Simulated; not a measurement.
The system is TlCl (model cell, started as layered BN type), space group P6_3/mmc.

```yaml
crystal:
  lattice:
    - [5.34839, 0.00000, 0.00000]
    - [-2.67419, 4.63184, 0.00000]
    - [0.00000, 0.00000, 6.30563]
  atoms:
    - { symbol: Tl, position: [0.33333, 0.66667, 0.25000] }
    - { symbol: Tl, position: [0.66667, 0.33333, 0.75000] }
    - { symbol: Cl, position: [0.66667, 0.33333, 0.25000] }
    - { symbol: Cl, position: [0.33333, 0.66667, 0.75000] }
```

Level of theory: DFT PBEsol, scalar-relativistic, plane waves, PAW; PAW set soft_1. Run with cutoff 420 eV, 6×6×4 k-mesh, fixed occupations, PAW set soft 1. Spin-orbit coupling is left out, which can matter for the heavy elements here. The PAW files were made for PBE and serve the other functionals too. The starting cell was built on a prototype and not taken from a measurement, so the phase need not exist.

Transverse modes.

Predict the infrared spectrum.

4 atoms give 9 optical modes at Γ; symmetry groups them and decides which can show, and 2 distinct lines are stronger than 1 % of the strongest. The crystal has an inversion centre, so only odd (u) modes absorb infrared light. The infrared spectrum is led by the line at 104 cm⁻¹ (E1u), followed by 76 (A2u).

Transverse modes. Infrared lines, with heights relative to the strongest:

```tsv
position (cm⁻¹)	label	relative intensity
21	E2g	0.0
33	B1g	0.0
58	B1g	0.0
76	A2u	89
95	E2g	0.0
104	E1u	100
```

Cost of the run (DFPT phonons and Raman tensors, PBEsol, TlCl, 4 atoms, k-mesh 6×6×4, cutoff 420 eV): 3.7 min of wall time on 4 threads of Arm Neoverse V2, shared host.

[Logs are printed without paths, hosts, clocks, repeated set-up lines and the standing remarks that a program may print on its own settings, such as how far it seeks lower states.]

[Hosts, paths, dates, database ids (printed as entryN), source tags and the programs' standing remarks are cut or masked in the printed files.]
